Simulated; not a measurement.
The compound is MnCl2 (1T sheet).

The cell holds 3 atoms: 1 Mn and 2 Cl. Cell: a = 3.245 Å, b = 3.245 Å, c = 29.876 Å, α = 90.0°, β = 90.0°, γ = 120.0°. Vacuum lies along c.

```xyz
3
Lattice="0.0000 2.2943 2.2943 2.2943 -2.2943 0.0000 17.2491 17.2491 -17.2491" Properties=species:S:1:pos:R:3
Mn    5.4958    5.4958   -5.4958
Cl    7.7622    5.4679   -5.4679
Cl    5.5237    5.5237   -3.2294
```

The structure was relaxed with LDA. The structure was generated from a model, not taken from a measurement. The runs that relaxed it are not among those shown. The program's search for lower electronic states was switched off, so nothing shows that the state found is the lowest. PAW set soft_2, made with PBE.

A constrained-RPA run (non-magnetic LDA; Mn d + anion p, bands v9 to c2, 6×6×1 mesh, medium accuracy) builds 11 functions on bands 9.8 eV wide, with 17.0 electrons in the window. The bare on-site interaction is 20.6 eV and the bare J 0.70 eV.

**Question.** Estimate U, U′ and J.

On the Mn d shell, U = 7.95 eV (39 % of the bare value), U′ = 6.81 eV, J = 0.57 eV.

The parent state is non-magnetic and the interaction static (zero frequency); U depends on the window and the orbitals, so it belongs to this model alone. A window that holds the anion p bands defines a model with explicit ligands; its U belongs to that model and is not the U of DFT+U.

The run (SCF and constrained RPA, LDA, MnCl2, 3 atoms, k-mesh 12×12×1, cutoff 420 eV, screening k-mesh 6×6×1) took 9.8 min on 4 threads of Arm Neoverse V1, shared host.

[Paths, hosts, dates, memory and timing lines, banners, echoed tables and standing remarks are left out of the program output.]

[Logs are printed without paths, hosts, clocks, repeated set-up lines and the standing remarks that a program may print on its own settings, such as how far it seeks lower states.]

[Runs of the session that timed out or met a known fault of the program may be left out.]

[Hosts, paths, dates, database ids (printed as entryN), source tags and the programs' standing remarks are cut or masked in the printed files.]
